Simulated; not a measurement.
# What other settings do to the phonons of YSb (model cell, started as layered BN type)

Which inputs matter for the phonons of YSb (model cell, started as layered BN type), and which break the run?

Main program and level: unnamed code; DFT PBEsol, scalar-relativistic, plane waves, norm-conserving pseudopotentials.

The structure was built from a prototype and need not be the compound's stable phase.

### 1. Set-up

It takes space group P6_3/mmc (No. 194, hexagonal). The conventional cell has a = 5.215 Å, b = 5.215 Å, c = 6.042 Å, α = 90.00°, β = 90.00°, γ = 120.00°. Nearest to Y lie 5 Sb at 3.01 to 3.02 Å. Sb has 5 Y at 3.01 to 3.02 Å nearest. Farther neighbours are not listed.

Coordinates:

```cif
data_structure
_symmetry_space_group_name_H-M 'P6_3/mmc'
_symmetry_Int_Tables_number 194
_cell_length_a 5.2153
_cell_length_b 5.2153
_cell_length_c 6.0423
_cell_angle_alpha 90.000
_cell_angle_beta 90.000
_cell_angle_gamma 120.000
_cell_volume 142.33
loop_
_atom_site_label
_atom_site_type_symbol
_atom_site_symmetry_multiplicity
_atom_site_Wyckoff_symbol
_atom_site_fract_x
_atom_site_fract_y
_atom_site_fract_z
_atom_site_occupancy
Y1 Y 2 c 0.33333 0.66667 0.25000 1
Sb1 Sb 2 d 0.66667 0.33333 0.25000 1
```

### 2. Modes at Γ

The cell comes from relaxations at this level that are not shown. The zone centre is the only wavevector solved here; it holds the modes that light can see, as far as symmetry allows. No field response is asked, since the mesh shows no gap.

Input file input.yaml:

```yaml
crystal:
  lattice:
    - [5.2152902591, 0.0, 0.0]
    - [-2.6076451296, 4.5165738525, 0.0]
    - [0.0, 0.0, 6.0423434378]
  atoms:
    - { symbol: "Y", position: [0.3333333333, 0.6666666667, 0.25] }
    - { symbol: "Y", position: [0.6666666667, 0.3333333333, 0.75] }
    - { symbol: Sb, position: [0.6666666667, 0.3333333333, 0.25] }
    - { symbol: Sb, position: [0.3333333333, 0.6666666667, 0.75] }
kpoints:
  mp_grid: { grid: [9, 9, 8] }
hamiltonian:
  xc: pbesol
  pseudopotentials: { kind: nc }
scf:
  occupations: { method: methfessel_paxton, width: 0.2 }
output:
  eigenvalues: true
phonons:
  method: dfpt
```

The run is started by

```bash
$ dft run input.yaml --threads 4 --pin off --max-ram 7168MiB --backend cpu --events-out ev --progress --plain --runs-dir out
```

Numbers of over 12 decimals in the logs are rounded to 6 here.

What it wrote:

```text
zone centre: on kpoints.mp_grid the ground state, and the responses unless they are solved on pairs of k-points, stand on 125 of the mesh's 648 k-points, reduced under 4 symmetry operations, with k and −k counted as one. Each operation leaves every solved displacement unchanged or reverses it
Engine: dft, aarch64-unknown-linux-gnu
Pseudopotentials: kind: nc
Pseudopotential: Y, nc, valence charge 11, recommended cutoff 979.609905 eV (normal), Y.nc.paw (PseudoDojo's, or run here from an input of PseudoDojo's: the run reads no file of this project's for it)
Pseudopotential: Sb, nc, valence charge 15, recommended cutoff 1088.45545 eV (normal), Sb.nc.paw (PseudoDojo's, or run here from an input of PseudoDojo's: the run reads no file of this project's for it)
Functional definition: PBEsol
  exchange = pbesol_x
  correlation = pbesol_c
Crystal: 4 atoms, lattice volume = 142.329 Å³
Basis set: ecut = 1088.45545 eV, 11655 PW (Γ), exchange–correlation on 120×120×144 points (8 copies of the dense FFT grid, shifted against one another)
Bands: 32, of which v1, the nominal top of the filled ones, is band 26 counted from 1 (25 counted from 0)
Symmetry: 24 space group operations
k-points: 125 of 648 (irreducible under 4 space group operations, time reversal used)
Non-local potential: Y, projectors of the file, l = 0: 2, l = 1: 2, l = 2: 2
Non-local potential: Sb, projectors of the file, l = 0: 2, l = 1: 2, l = 2: 2, l = 3: 2
Initial density: superposition of atomic densities (chi_scale 0.1, normalization cell, long waves kept (reshape's long-wave potential 0.00 eV rms))
Initial wavefunctions: pseudopotential atomic-orbital guess
Functional: x = pbesol(κ = 0.804, μ = 0.123457), c = pbesol(β = 0.046)
SCF iter   1: F=—  HF=-7163.289916 eV  |F-HF|=—  |Δ(HF+E_count)|=         —  Δρ=3.26e-2  dr2=1.89e0  ethr=3.10e-3  ⟨swp⟩=6.2  Hψ=15857  notcnv=0
preconditioner: auto → Kerker (q_TF=auto, 2.307 Å⁻¹)  [metal: Δε(μ)=0.109 eV  Ē_g=5.492 eV  σ=0.200 eV  W_gap=0.44  n_scr=22 (ndim 8)  ℏωp=12.5 eV  f_vac=0.024  D(μ)=0.51/eV (n_scr^D=0)]
SCF iter   2: F=—  HF=-7162.830311 eV  |F-HF|=—  |Δ(HF+E_count)|=   4.60e-1  S|Δr|=    0.00e0  Δρ=1.81e-2  dr2=6.81e-1  ethr=3.10e-3  ⟨swp⟩=2.2  Hψ=5768  notcnv=0  defer=79
SCF iter   3: F=—  HF=-7162.663611 eV  |F-HF|=—  |Δ(HF+E_count)|=   1.67e-1  S|Δr|=    0.00e0  Δρ=5.62e-3  dr2=1.02e-1  ethr=1.31e-3  ⟨swp⟩=2.3  Hψ=7499  notcnv=0  defer=88
SCF iter   4: F=—  HF=-7162.644669 eV  |F-HF|=—  |Δ(HF+E_count)|=   1.89e-2  S|Δr|=    0.00e0  Δρ=4.38e-3  dr2=1.75e-2  ethr=1.97e-4  ⟨swp⟩=2.1  Hψ=6883  notcnv=0  defer=86
SCF iter   5: F=—  HF=-7162.640698 eV  |F-HF|=—  |Δ(HF+E_count)|=   3.97e-3  S|Δr|=    0.00e0  Δρ=1.02e-3  dr2=2.68e-3  ethr=3.37e-5  ⟨swp⟩=2.0  Hψ=5543  notcnv=0  defer=100
SCF iter   6: F=—  HF=-7162.642409 eV  |F-HF|=—  |Δ(HF+E_count)|=   1.71e-3  S|Δr|=    0.00e0  Δρ=6.78e-4  dr2=3.15e-4  ethr=5.16e-6  ⟨swp⟩=2.4  Hψ=5833  notcnv=0  defer=100
SCF iter   7: F=—  HF=-7162.642556 eV  |F-HF|=—  |Δ(HF+E_count)|=   1.46e-4  S|Δr|=    0.00e0  Δρ=8.75e-5  dr2=7.14e-6  ethr=6.06e-7  ⟨swp⟩=2.0  Hψ=6985  notcnv=0  defer=100
SCF iter   8: F=—  HF=-7162.642561 eV  |F-HF|=—  |Δ(HF+E_count)|=   5.08e-6  S|Δr|=    0.00e0  Δρ=2.41e-5  dr2=5.54e-7  ethr=1.37e-8  ⟨swp⟩=2.0  Hψ=7133  notcnv=0  defer=100
SCF iter   9: F=—  HF=-7162.642412 eV  |F-HF|=—  |Δ(HF+E_count)|=   1.48e-4  S|Δr|=    0.00e0  Δρ=5.27e-6  dr2=2.20e-8  ethr=1.07e-9  ⟨swp⟩=2.0  Hψ=7023  notcnv=0  defer=137
SCF iter  10: F=—  HF=-7162.642412 eV  |F-HF|=—  |Δ(HF+E_count)|=   9.18e-9  S|Δr|=    0.00e0  Δρ=4.22e-7  dr2=2.61e-10  ethr=4.23e-11  ⟨swp⟩=2.7  Hψ=7701  notcnv=0  defer=137
SCF iter  11: F=—  HF=-7162.642412 eV  |F-HF|=—  |Δ(HF+E_count)|=  2.43e-10  S|Δr|=    0.00e0  Δρ=8.75e-8  dr2=1.35e-11  ethr=1.00e-12  ⟨swp⟩=2.1  Hψ=5397  notcnv=0  defer=137
SCF iter  12: F=-7162.642412 eV  HF=-7162.642412 eV  |F-HF|=9.09e-13  |Δ(HF+E_count)|=  1.55e-11  S|Δr|=    0.00e0  Δρ=2.00e-8  dr2=7.50e-13  ethr=1.00e-12  ⟨swp⟩=14.8  Hψ=23867  notcnv=0
SCF 1 converged in 12 iterations: F = -7162.642412 eV  dr2 = 7.50e-13
DFPT response loops at Γ: preconditioner auto → Kerker (q_TF=auto, 2.307 Å⁻¹) (partly filled bands, converged f_vac=0.085); β = 1.00, the filter's whole step (`scf.mixing.beta` (0.50) is not read by the response loops under this deck's `scf.mixing.preconditioner`; to damp them name `kerker` or `kerker_dos`, under which they read `scf.mixing.beta`, and type it under 1.00, their step now; both keys bind the ground state too); Broyden in place of MSR1
the run's response loops start from zero, take more passes and end by a threshold: the memory limit or budget leaves too little room for the subspace of the ground state's own states beside the solves, or none could be made (phonons.method)
SCF converged after 12 iterations
Stability not checked: this state was not tested for a lower state beside it, because cold or Methfessel-Paxton smearing, or corrected tetrahedra, fill the levels in a way that the test cannot read (fill_not_monotonic; see scf.lower_state_search)
Free energy (F): -7162.642412 eV
Harris-Foulkes:  -7162.642412 eV  (|F-HF|=9.09e-13)
Internal energy: -7162.643430 eV  (E = F + TS)
E sigma→0 (E₀):  -7162.642667 eV
Entropy (-TS):   0.001018 eV (0.254 meV/atom)
Fermi energy:    7.953520 eV
--- Per-component energies (eV) ---
  E_band       = -651.832911
  E_kinetic    = 3517.649937
  E_local      = -4593.684350  (includes V_loc(G=0)·N_el)
  E_nonlocal   = -2359.223051
  E_hartree    = 1960.154625
  E_xc         = -1653.332612
  E_vxc        = -1136.884679  (∫ρ·V_xc dr)
  E_ewald      = -4034.207980
  E_smearing   = 0.001018  (= −TS)
  E_closure    = 0.000000  (closes the sum)
  Σ components = -7162.642412   (vs F -7162.642412, Δ=0.00e0)
--- Band table (eV; the first three rows and the last of 125) ---
  k-point 0: bands = [... 22 lower, 5.8996, 6.3431, 6.3431, 8.6969, 8.7680, 8.7680, 9.3716, 10.6093, ... 2 higher]
  k-point 1: bands = [... 22 lower, 5.8885, 6.2795, 6.2795, 7.9589, 8.9162, 8.9162, 9.5449, 10.6737, ... 2 higher]
  k-point 2: bands = [... 22 lower, 5.8671, 6.1378, 6.1378, 6.9070, 9.3020, 9.3020, 9.7526, 10.7959, ... 2 higher]
  k-point 124: bands = [... 22 lower, 6.0314, 6.0314, 6.4937, 6.4937, 9.3804, 9.3804, 10.2508, 10.2508, ... 2 higher]
--- Phonons (Γ-DFPT): 4 representative perturbations + reference, on 125 of 648 k-points (Σ response iterations 34) ---
  k mesh reduced under 4 symmetry operations, with k and −k counted as one. Each operation leaves every solved displacement unchanged or reverses it
  ASR residual: 1.307e-3 → 0.000e0 eV/Å²; symmetrization residual: 1.852e-4 eV/Å²
  ASR residual per site (eV/Å²): 4.70e-4 4.70e-4 1.31e-3 1.31e-3
  Γ frequencies (cm⁻¹): 0.00 0.00 0.00 68.44 68.44 77.16 159.35 163.94 163.94 167.71 167.71 182.61
  non-analytic LO–TO correction: not included (Born effective charges unavailable; polar crystals: no LO–TO splitting at Γ)
```

It took 11 min on 4 threads of Arm Neoverse V1, shared host; peak memory 5.4 GiB.

The column dr2 measures how far the density is from self-consistency, as an energy; F and HF (Harris–Foulkes) agree once it is small.

This step gave:

```
volume per atom                                         : 35.58 Å³
gap on the k-mesh                                       : 0 eV
sum-rule residual before enforcement                    : 0.001307 eV/Å²
point group                                             : 6/mmm
highest optical mode at the zone centre (no LO-TO term) : 182.6 cm⁻¹
lowest optical zone-centre mode                         : 68.44 cm⁻¹
```

Patterns of degenerate modes are one choice out of their space. The modes at Γ (shares of kinetic energy by element, %):

```csv
mode,frequency (cm⁻¹),symmetry,Y %,Sb %
1,0.0,acoustic,42,58
2,0.0,acoustic,42,58
3,0.0,acoustic,42,58
4,68.4,E2g,39,61
5,68.4,E2g,39,61
6,77.2,B1g,44,56
7,159.3,A2u,58,42
8,163.9,E2g,61,39
9,163.9,E2g,61,39
10,167.7,E1u,58,42
11,167.7,E1u,58,42
12,182.6,B1g,56,44
```

Displacements in mode 4 (68.4 cm⁻¹), the largest set to 1:
```
Y1   0.00  0.93  0.00
Y2   0.00 -0.93  0.00
Sb3  0.00  1.00  0.00
Sb4  0.00 -1.00  0.00
```

Displacements in mode 12 (182.6 cm⁻¹), the largest set to 1:
```
Y1   0.00  0.00  1.00
Y2   0.00  0.00 -1.00
Sb3  0.00  0.00  0.75
Sb4  0.00  0.00 -0.75
```

Before it was imposed, the acoustic sum rule was missed by 0.0013 eV/Å². Small misses are needed for a sound result but don't prove that mesh and cutoff are converged. The lowest optical mode is real, 68.4 cm⁻¹.

### 3. Test: Anderson mixing at beta 1.5

The change under test: Anderson mixing at beta 1.5. Strong mixing can keep the SCF from settling. Against the base run the input also has a cap on SCF iterations.

Changes to input.yaml since step 2:

```diff
@@ -17,2 +17,4 @@
   occupations: { method: methfessel_paxton, width: 0.2 }
+  max_iter: 50
+  mixing: { algorithm: anderson, beta: 1.5, ndim: 1, preconditioner: none }
 output:
```

What it wrote:

```text
Error: invalid value for `scf.mixing.beta`: must be finite and in (0, 1]; got 1.5
```

It took 0.03 s on 4 threads; peak memory 0.032 GiB.

The input was rejected at the start.

The program's message: “Error: invalid value for `scf.mixing.beta`: must be finite and in (0, 1]; got 1.5”

The fault put into the input: mixing far too strong.

(Part 1 of 2 ends here.)

[Logs are printed without paths, hosts, clocks, repeated set-up lines and the standing remarks that a program may print on its own settings, such as how far it seeks lower states.]

[Hosts, paths, dates, database ids (printed as entryN), source tags and the programs' standing remarks are cut or masked in the printed files.]
